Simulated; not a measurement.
# Simulated STM of Au(100)-c(2x2)-Cl, top site

What would an STM show on Au(100)-c(2x2)-Cl, top site at several biases?

Calculated with an electronic-structure code; plane-wave DFT, PBE, built-in PAW, in the first sound run; inputs show where later runs differ.

### Step 1. Set-up

The cell holds 9 atoms: 8 Au and 1 Cl. Its edges and angles: a = 4.080 Å, b = 4.080 Å, c = 25.547 Å, α = 90.0°, β = 90.0°, γ = 90.0°. Vacuum lies along c.

### Step 2. Relaxing the slab

The structure is relaxed first, because levels and dipoles at a surface follow the positions of the outer atoms.

Contents of input.yaml:

```yaml
crystal:
  lattice:
    - [4.08, 0.0, 0.0]
    - [0.0, 4.08, 0.0]
    - [0.0, 0.0, 25.5471332885]
  atoms:
    - { symbol: Au, position: [0.0, 0.5, 0.3327183486] }
    - { symbol: Au, position: [0.5, 0.0, 0.3327183486] }
    - { symbol: Au, position: [0.0, 0.0, 0.4125707523] }
    - { symbol: Au, position: [0.5, 0.5, 0.4125707523] }
    - { symbol: Au, position: [0.0, 0.5, 0.492423156] }
    - { symbol: Au, position: [0.5, 0.0, 0.492423156] }
    - { symbol: Au, position: [0.0, 0.0, 0.5722755596] }
    - { symbol: Au, position: [0.5, 0.5, 0.5722755596] }
    - { symbol: Cl, position: [0.0, 0.0, 0.6672816514] }
kpoints:
  mp_grid: { grid: [7, 7, 1] }
hamiltonian:
  xc: pbe
scf:
  occupations: { method: fermi_dirac, width: 0.1 }
  convergence: { dr2_threshold: 1.0e-08 }
efield:
  axis: 3
  dipole_correction: true
  ramp_position: 0.97
  ramp_width: 0.06
relax:
  f_tol: 0.015
  max_steps: 90
  constraints: [{ sites: [0, 1, 2, 3] }]
output:
  write_potential: true
  write_density: true
  volumetric_format: npy
```

Command:

```sh
$ dft run input.yaml --threads 4 --pin off --max-ram 6144MiB --backend cpu --events-out ev --progress --plain --runs-dir out
```

Numbers of over 12 decimals in the logs are rounded to 6 here.

The log of the run:

```text
Engine: dft, aarch64-unknown-linux-gnu
Pseudopotentials: kind: paw
Pseudopotential: Au, paw, valence charge 19, recommended cutoff 420 eV (normal), Au.paw
Pseudopotential: Cl, paw, valence charge 7, recommended cutoff 420 eV (normal), Cl.paw
Functional definition: PBE
  parameter kappa = 0.804
  parameter beta = 0.066725
  exchange = pbe_x(kappa = kappa, mu = beta*pi^2/3)
  correlation = pbe_c(beta = beta)
Crystal: 9 atoms, lattice volume = 425.268 Å³
Basis set: ecut = 420 eV, 8341 PW (Γ), exchange–correlation on 60×60×360 points (8 copies of the dense FFT grid, shifted against one another)
Bands: 96, of which v1, the nominal top of the filled ones, is band 80 counted from 1 (79 counted from 0)
Symmetry: 8 space group operations
Space group: P4mm (ITA 99), of the structure as read, at distance tolerance 7.5e-5 Å
k-points: 10 of 49
Non-local potential: Au, projectors of the file, l = 0: 3, l = 1: 2, l = 2: 2, l = 3: 1
Non-local potential: Cl, projectors of the file, l = 0: 2, l = 1: 2, l = 2: 2
PAW form: soft (Blöchl's): semilocal exchange-correlation on the pseudo side does not see the compensation charge
PAW one-centre angular grid: Au, 590 points (default); XC on 64 Gauss nodes
PAW one-centre angular grid: Cl, 110 points (default); XC on 64 Gauss nodes
Initial density: superposition of atomic densities (neutral atoms: chi_scale 0, normalization atom), corrected by the library's trained network
Initial wavefunctions: pseudopotential atomic-orbital guess
Functional: x = pbe(κ = 0.804, μ = 0.219515), c = pbe(β = 0.066725)
SCF iter   1: F=—  HF=-106272.918688 eV  |F-HF|=—  |Δ(HF+E_count)|=         —  Δρ=3.00e-3  dr2=4.01e-1  ethr=1.77e-3  p=-0.205 e·Å  D=-8.74e-2 V/Å  ΔV_dip=2.23 eV  dr2_dipole=6.36e-3  V_vac-E_F(+/−)=7.05/4.82 eV  ⟨swp⟩=8.9  Hψ=4509  notcnv=0  defer=30
efield: sawtooth ramp at fractional position 0.9700 (set: `efield.ramp_position`, or a place that a band, a saddle search or an elastic batch's reference lends), width 0.0600; the density the first Hamiltonian is built on has a dipole p = -0.205 e·Å; the dipole correction subtracts the counter field D = -8.74e-2 V/Å, which shifts the + side's vacuum level by +2.23 eV against the − side's; the planar-averaged density in the ramp window peaks in size at 9.5e-6 e/Å³
preconditioner: auto → LDOS  [metal: Δε(μ)=0.196 eV  Ē_g=9.189 eV  σ=0.100 eV  W_gap=0.44  n_scr=106 (ndim 8)  ℏωp=17.6 eV  f_vac=0.576  D(μ)=2.26/eV (n_scr^D=6)  β→1.0]
SCF iter   2: F=—  HF=-106272.914288 eV  |F-HF|=—  |Δ(HF+E_count)|=   4.40e-3  Δρ=2.48e-3  dr2=1.88e-1  ethr=2.52e-4  p=-0.201 e·Å  D=-8.55e-2 V/Å  ΔV_dip=2.18 eV  dr2_dipole=5.29e-4  V_vac-E_F(+/−)=7.43/5.25 eV  ⟨swp⟩=2.4  Hψ=1549  notcnv=0  defer=68
SCF iter   3: F=—  HF=-106272.892405 eV  |F-HF|=—  |Δ(HF+E_count)|=   2.19e-2  Δρ=4.71e-4  dr2=1.39e-3  ethr=1.19e-4  p=-0.208 e·Å  D=-8.84e-2 V/Å  ΔV_dip=2.26 eV  dr2_dipole=3.14e-5  V_vac-E_F(+/−)=7.34/5.08 eV  ⟨swp⟩=2.0  Hψ=1257  notcnv=0  defer=68
SCF iter   4: F=—  HF=-106272.892670 eV  |F-HF|=—  |Δ(HF+E_count)|=   2.65e-4  Δρ=2.09e-4  dr2=3.43e-4  ethr=8.72e-7  p=-0.206 e·Å  D=-8.78e-2 V/Å  ΔV_dip=2.24 eV  dr2_dipole=1.51e-5  V_vac-E_F(+/−)=7.34/5.09 eV  ⟨swp⟩=3.0  Hψ=1999  notcnv=0  defer=68
SCF iter   5: F=—  HF=-106272.892640 eV  |F-HF|=—  |Δ(HF+E_count)|=   2.96e-5  Δρ=5.36e-5  dr2=1.07e-5  ethr=2.16e-7  p=-0.207 e·Å  D=-8.81e-2 V/Å  ΔV_dip=2.25 eV  dr2_dipole=6.49e-8  V_vac-E_F(+/−)=7.34/5.09 eV  ⟨swp⟩=2.2  Hψ=1435  notcnv=0  defer=68
SCF iter   6: F=—  HF=-106272.893058 eV  |F-HF|=—  |Δ(HF+E_count)|=   4.18e-4  Δρ=1.91e-5  dr2=1.83e-6  ethr=6.71e-9  p=-0.207 e·Å  D=-8.81e-2 V/Å  ΔV_dip=2.25 eV  dr2_dipole=3.94e-8  V_vac-E_F(+/−)=7.34/5.09 eV  ⟨swp⟩=3.3  Hψ=2091  notcnv=0  defer=68
SCF iter   7: F=—  HF=-106272.893059 eV  |F-HF|=—  |Δ(HF+E_count)|=   1.21e-6  Δρ=6.03e-6  dr2=1.98e-7  ethr=1.15e-9  p=-0.207 e·Å  D=-8.81e-2 V/Å  ΔV_dip=2.25 eV  dr2_dipole=3.74e-9  V_vac-E_F(+/−)=7.34/5.09 eV  ⟨swp⟩=2.0  Hψ=1360  notcnv=0  defer=68
SCF iter   8: F=—  HF=-106272.893059 eV  |F-HF|=—  |Δ(HF+E_count)|=   2.34e-7  Δρ=1.51e-6  dr2=1.25e-8  ethr=1.25e-10  p=-0.207 e·Å  D=-8.81e-2 V/Å  ΔV_dip=2.25 eV  dr2_dipole=1.36e-9  V_vac-E_F(+/−)=7.34/5.09 eV  ⟨swp⟩=2.1  Hψ=1411  notcnv=0  defer=68
SCF iter   9: F=-106272.893059 eV  HF=-106272.893059 eV  |F-HF|=7.28e-9  |Δ(HF+E_count)|=   2.04e-8  Δρ=4.10e-7  dr2=7.94e-10  ethr=6.29e-12  p=-0.207 e·Å  D=-8.81e-2 V/Å  ΔV_dip=2.25 eV  dr2_dipole=1.83e-11  V_vac-E_F(+/−)=7.34/5.09 eV  ⟨swp⟩=10.1  Hψ=6544  notcnv=0
SCF 1 converged in 9 iterations: F = -106272.893059 eV  dr2 = 7.94e-10
  greatest PAW one-centre occupation: 1.000 electrons in one spin orbital (limit 2), on the Au atom at site 6 (counted from 0), in its partial waves of l = 0
relax step   1: F+E_penalty+E_count = -106272.89305930 eV  Δ(F+E_penalty+E_count) = +0.000e0 eV  max|allowed force component| = 1.153e0 eV/Å  Δτ_max = 0.0000 Å  (9 SCF iters, accepted)
Initial density: handed on by an earlier stage of this run
Initial wavefunctions: those handed on with the density
iter 1 solved again at ethr=3.18e-4 eV; its pass at ethr=3.10e-3 eV (dr2=5.06e-1 eV) is discarded
SCF iter   1: F=—  HF=-106273.071365 eV  |F-HF|=—  |Δ(HF+E_count)|=         —  Δρ=6.31e-3  dr2=4.97e-1  ethr=3.18e-4  p=-0.207 e·Å  D=-8.81e-2 V/Å  ΔV_dip=2.25 eV  dr2_dipole=1.37e-1  V_vac-E_F(+/−)=7.31/5.06 eV  ⟨swp⟩=1.5  Hψ=3949  notcnv=0  defer=61
efield: sawtooth ramp at fractional position 0.9700 (set: `efield.ramp_position`, or a place that a band, a saddle search or an elastic batch's reference lends), width 0.0600; the density the first Hamiltonian is built on has a dipole p = -0.207 e·Å; the dipole correction subtracts the counter field D = -8.81e-2 V/Å, which shifts the + side's vacuum level by +2.25 eV against the − side's; the planar-averaged density in the ramp window peaks in size at 2.0e-5 e/Å³
preconditioner: auto → LDOS  [metal: Δε(μ)=0.179 eV  Ē_g=9.185 eV  σ=0.100 eV  W_gap=0.41  n_scr=106 (ndim 8)  ℏωp=17.6 eV  f_vac=0.571  D(μ)=2.56/eV (n_scr^D=8)  β→1.0]
SCF iter   2: F=—  HF=-106273.065565 eV  |F-HF|=—  |Δ(HF+E_count)|=   5.80e-3  Δρ=4.21e-3  dr2=2.36e-1  ethr=3.12e-4  p=-0.177 e·Å  D=-7.52e-2 V/Å  ΔV_dip=1.92 eV  dr2_dipole=1.69e-2  V_vac-E_F(+/−)=7.00/5.08 eV  ⟨swp⟩=2.4  Hψ=1479  notcnv=0  defer=61
SCF iter   3: F=—  HF=-106273.018377 eV  |F-HF|=—  |Δ(HF+E_count)|=   4.72e-2  Δρ=1.23e-3  dr2=1.20e-2  ethr=1.48e-4  p=-0.176 e·Å  D=-7.49e-2 V/Å  ΔV_dip=1.91 eV  dr2_dipole=1.57e-6  V_vac-E_F(+/−)=7.01/5.09 eV  ⟨swp⟩=2.0  Hψ=1687  notcnv=0  defer=70
[...]
SCF iter   3: F=—  HF=-106273.018235 eV  |F-HF|=—  |Δ(HF+E_count)|=   2.35e-3  Δρ=2.47e-4  dr2=3.54e-4  ethr=5.20e-6  p=-0.182 e·Å  D=-7.76e-2 V/Å  ΔV_dip=1.98 eV  dr2_dipole=2.66e-5  V_vac-E_F(+/−)=7.07/5.08 eV  ⟨swp⟩=3.0  Hψ=1477  notcnv=0  defer=70
SCF iter   4: F=—  HF=-106273.018146 eV  |F-HF|=—  |Δ(HF+E_count)|=   8.95e-5  Δρ=5.30e-5  dr2=2.34e-5  ethr=2.23e-7  p=-0.183 e·Å  D=-7.78e-2 V/Å  ΔV_dip=1.99 eV  dr2_dipole=1.72e-6  V_vac-E_F(+/−)=7.07/5.08 eV  ⟨swp⟩=2.8  Hψ=1662  notcnv=0  defer=70
SCF iter   5: F=—  HF=-106273.018161 eV  |F-HF|=—  |Δ(HF+E_count)|=   1.48e-5  Δρ=1.06e-5  dr2=2.67e-7  ethr=1.47e-8  p=-0.183 e·Å  D=-7.79e-2 V/Å  ΔV_dip=1.99 eV  dr2_dipole=3.54e-10  V_vac-E_F(+/−)=7.07/5.08 eV  ⟨swp⟩=2.3  Hψ=1484  notcnv=0  defer=70
SCF iter   6: F=—  HF=-106273.018600 eV  |F-HF|=—  |Δ(HF+E_count)|=   4.39e-4  Δρ=3.89e-6  dr2=4.07e-8  ethr=1.68e-10  p=-0.183 e·Å  D=-7.79e-2 V/Å  ΔV_dip=1.99 eV  dr2_dipole=2.53e-10  V_vac-E_F(+/−)=7.07/5.08 eV  ⟨swp⟩=3.1  Hψ=1838  notcnv=0  defer=70
SCF iter   7: F=-106273.018600 eV  HF=-106273.018600 eV  |F-HF|=5.12e-8  |Δ(HF+E_count)|=   3.10e-7  Δρ=1.04e-6  dr2=4.09e-9  ethr=6.29e-12  p=-0.183 e·Å  D=-7.79e-2 V/Å  ΔV_dip=1.99 eV  dr2_dipole=1.62e-10  V_vac-E_F(+/−)=7.07/5.08 eV  ⟨swp⟩=10.7  Hψ=6913  notcnv=0
SCF 3 converged in 7 iterations: F = -106273.018600 eV  dr2 = 4.09e-9
relax step   3: F+E_penalty+E_count = -106273.01860022 eV  Δ(F+E_penalty+E_count) = -3.207e-3 eV  max|allowed force component| = 4.305e-2 eV/Å  Δτ_max = 0.0480 Å  (7 SCF iters, accepted)
[...]
relax step   4: F+E_penalty+E_count = -106273.01890487 eV  Δ(F+E_penalty+E_count) = -3.047e-4 eV  max|allowed force component| = 1.777e-2 eV/Å  Δτ_max = 0.0104 Å  (5 SCF iters, accepted)
SCF iter   1: F=—  HF=-106273.018490 eV  |F-HF|=—  |Δ(HF+E_count)|=         —  Δρ=1.08e-4  dr2=3.50e-5  ethr=2.73e-7  p=-0.183 e·Å  D=-7.78e-2 V/Å  ΔV_dip=1.99 eV  dr2_dipole=9.07e-8  V_vac-E_F(+/−)=7.07/5.08 eV  ⟨swp⟩=2.9  Hψ=1880  notcnv=0  defer=71
efield: sawtooth ramp at fractional position 0.9700 (set: `efield.ramp_position`, or a place that a band, a saddle search or an elastic batch's reference lends), width 0.0600; the density the first Hamiltonian is built on has a dipole p = -0.183 e·Å; the dipole correction subtracts the counter field D = -7.78e-2 V/Å, which shifts the + side's vacuum level by +1.99 eV against the − side's; the planar-averaged density in the ramp window peaks in size at 1.9e-5 e/Å³
preconditioner: auto → LDOS  [insulator: Δε(μ)=0.227 eV  Ē_g=9.153 eV  σ=0.100 eV  W_gap=0.51  n_scr=106 (ndim 8)  ℏωp=17.6 eV  f_vac=0.570  D(μ)=2.32/eV (n_scr^D=8)  ε∞_Penn≈4.7  β→1.0]
SCF iter   2: F=—  HF=-106273.018523 eV  |F-HF|=—  |Δ(HF+E_count)|=   3.36e-5  Δρ=5.69e-5  dr2=2.09e-5  ethr=2.20e-8  p=-0.183 e·Å  D=-7.79e-2 V/Å  ΔV_dip=1.99 eV  dr2_dipole=4.29e-7  V_vac-E_F(+/−)=7.07/5.08 eV  ⟨swp⟩=2.9  Hψ=1979  notcnv=0  defer=71
SCF iter   3: F=—  HF=-106273.018500 eV  |F-HF|=—  |Δ(HF+E_count)|=   2.32e-5  Δρ=1.21e-5  dr2=7.34e-7  ethr=1.31e-8  p=-0.183 e·Å  D=-7.78e-2 V/Å  ΔV_dip=1.99 eV  dr2_dipole=4.82e-8  V_vac-E_F(+/−)=7.07/5.08 eV  ⟨swp⟩=2.2  Hψ=1398  notcnv=0  defer=71
SCF iter   4: F=—  HF=-106273.018925 eV  |F-HF|=—  |Δ(HF+E_count)|=   4.25e-4  Δρ=2.27e-6  dr2=1.75e-8  ethr=4.62e-10  p=-0.183 e·Å  D=-7.78e-2 V/Å  ΔV_dip=1.99 eV  dr2_dipole=1.82e-9  V_vac-E_F(+/−)=7.07/5.08 eV  ⟨swp⟩=3.0  Hψ=1623  notcnv=0  defer=71
SCF iter   5: F=-106273.018925 eV  HF=-106273.018925 eV  |F-HF|=5.37e-9  |Δ(HF+E_count)|=   1.45e-8  Δρ=6.44e-7  dr2=2.67e-9  ethr=6.29e-12  p=-0.183 e·Å  D=-7.79e-2 V/Å  ΔV_dip=1.99 eV  dr2_dipole=9.84e-12  V_vac-E_F(+/−)=7.07/5.08 eV  ⟨swp⟩=10.0  Hψ=6720  notcnv=0
SCF 5 converged in 5 iterations: F = -106273.018925 eV  dr2 = 2.67e-9
relax step   5: F+E_penalty+E_count = -106273.01892516 eV  Δ(F+E_penalty+E_count) = -2.029e-5 eV  max|allowed force component| = 3.231e-3 eV/Å  Δτ_max = 0.0038 Å  (5 SCF iters, accepted)
NSCF: frozen V_eff on 10 k-points
the band table was solved once a step of the walk had ended and its energy, with any forces and stress, was formed, with the checks that follow a solve (5528 applications of the Hamiltonian). They found nothing against the state; the energy, forces and stress were not computed again (output.eigenvalues in the input reference)
WARN: The output density's exchange-correlation potential varies sharply where the density is thin. Do not read a vacuum level from v_tot or v_xc, or from such a field of the output density. On a cell that repeats whose density bears no net charge and no dipole along the vacuum's axis use v_es (v_loc + v_h of the components); under efield.dipole_correction with no amplitude use v_es + v_field, which holds any externa [...]
SCF converged after 5 iterations
Free energy (F): -106273.018925 eV
Harris-Foulkes:  -106273.018925 eV  (|F-HF|=5.37e-9)
Internal energy: -106272.938680 eV  (E = F + TS)
E sigma→0 (E₀):  -106272.978803 eV
Entropy (-TS):   -0.080245 eV (-8.916 meV/atom)
Fermi energy:    2.864650 eV
Dipole field:    D = -0.077854 V/Å  (p = -0.182971 e·Å, saw-weighted, corrected)
Work function:   Φ+ = 7.0703 eV   Φ− = 5.0814 eV
Levels:          The Fermi level and band energies are counted from a zero that moves with the ramp; work functions are not
--- Per-component energies (eV) ---
  E_band       = -4304.581004
  E_kinetic    = 4993.173461
  E_local      = -262267.305124  (includes V_loc(G=0)·N_el)
  E_nonlocal   = 624.676579
  E_hartree    = 128781.529580
  E_xc         = -1925.107592
  E_vxc        = -2315.294382  (∫ρ·V_xc dr)
  E_paw        = -78314.358685  (= ΣΔE_a)
  E_vpaw       = -2891.843140  (= ΣTr[D̂ρ^β])
  E_aug_tail   = 0.011640  (compensation charges beyond the density's cutoff)
  E_efield     = 0.007123  (sawtooth field / dipole correction)
  E_vefield    = -11.072108  (∫n·V_field dr)
  E_ewald      = 101834.434338
  E_smearing   = -0.080245  (= −TS)
  E_closure    = 0.000000  (closes the sum)
  Σ components = -106273.018925   (vs F -106273.018925, Δ=0.00e0)
--- Forces (eV/Å), atoms counted from 1 ---
  atom   1  Au    -0.00000000     0.00000000    -0.28646105
  atom   2  Au    -0.00000000     0.00000000    -0.28646105
  atom   3  Au    -0.00000000     0.00000000     0.28629213
  atom   4  Au     0.00000000     0.00000000     0.28416818
  atom   5  Au    -0.00000000     0.00000000     0.00198908
  atom   6  Au     0.00000000     0.00000000     0.00198908
  atom   7  Au     0.00000000     0.00000000    -0.00046176
  atom   8  Au    -0.00000000     0.00000000     0.00217899
  atom   9  Cl    -0.00000000     0.00000000    -0.00323142
  max |Σ_I F_I| component: 2.17e-6 eV/Å
--- Band table (eV; the first three rows and the last of 10) ---
  k-point 0: bands = [... 76 lower, 1.8720, 2.0165, 2.0165, 3.3782, 5.3733, 5.3733, 5.6427, 7.5921, ... 12 higher]
  k-point 1: bands = [... 76 lower, 1.8016, 2.0014, 2.0826, 3.7748, 3.8973, 5.5095, 5.9909, 6.0705, ... 12 higher]
  k-point 2: bands = [... 76 lower, 1.3738, 2.1236, 2.1243, 2.5231, 3.5732, 4.4824, 5.4232, 6.6599, ... 12 higher]
  k-point 9: bands = [... 76 lower, 1.9431, 2.1580, 2.9784, 3.0087, 3.3293, 3.7860, 3.8130, 4.4066, ... 12 higher]
--- Relaxed structure (5 steps of the walk, 5 accepted, 0 SCFs on fresh bases) ---
  F+E_penalty+E_count = -106273.01892516 eV   max|allowed force component| = 3.231e-3 eV/Å
  atoms:
    - { symbol: Au, position: [0.0, 0.5, 0.3327183486] }
    - { symbol: Au, position: [0.5, 0.0, 0.3327183486] }
    - { symbol: Au, position: [0.0, 0.0, 0.4125707523] }
    - { symbol: Au, position: [0.5, 0.5, 0.4125707523] }
    - { symbol: Au, position: [0, 0.5, 0.496817] }
    - { symbol: Au, position: [0.5, 0.0, 0.496817] }
    - { symbol: Au, position: [0, 0.0, 0.580048] }
    - { symbol: Au, position: [0.5, 0.5, 0.579387] }
    - { symbol: Cl, position: [0, 0.0, 0.670962] }
```

It took 50 s on 4 threads of Arm Neoverse V2, shared host; peak memory 1.2 GiB; 3.3 min of CPU time.

This run has no spin polarisation although its electron count is odd.

The steps of the relaxation:

| step | energy less that of the first step (eV) | largest force component (eV/Å) |
| --- | --- | --- |
| 1 | 0.0000 | 1.1529 |
| 2 | -0.1223 | 0.1578 |
| 3 | -0.1255 | 0.0430 |
| 4 | -0.1258 | 0.0178 |
| 5 | -0.1259 | 0.0032 |

Forces are held to the 8 operations that the run works with; a distortion that breaks them can't arise in this run.

The atoms that moved most (Å):

| atom | dx | dy | dz | length |
| --- | --- | --- | --- | --- |
| Au7 | 0.000 | 0.000 | 0.199 | 0.199 |
| Au8 | 0.000 | 0.000 | 0.182 | 0.182 |
| Au5 | 0.000 | 0.000 | 0.112 | 0.112 |
| Au6 | 0.000 | 0.000 | 0.112 | 0.112 |
| Cl9 | 0.000 | 0.000 | 0.094 | 0.094 |

This step gave:

```yaml
energy_at_zero_smearing: -106272.9788 eV
work_function_upper_face: 7.070 eV
work_function_lower_face: 5.081 eV
dipole_along_the_normal: -0.1830 e·Å
step_between_the_vacuum_levels: 1.989 eV
```

The relaxation took 5 steps and lowered the energy by 0.13 eV; the largest force on the free atoms ends at 0.0032 eV/Å.

The work function of the upper face is 7.07 eV.

[end of part 1 of 3]

[Logs are printed without paths, hosts, clocks, repeated set-up lines and the standing remarks that a program may print on its own settings, such as how far it seeks lower states.]

[Hosts, paths, dates, database ids (printed as entryN), source tags and the programs' standing remarks are cut or masked in the printed files.]
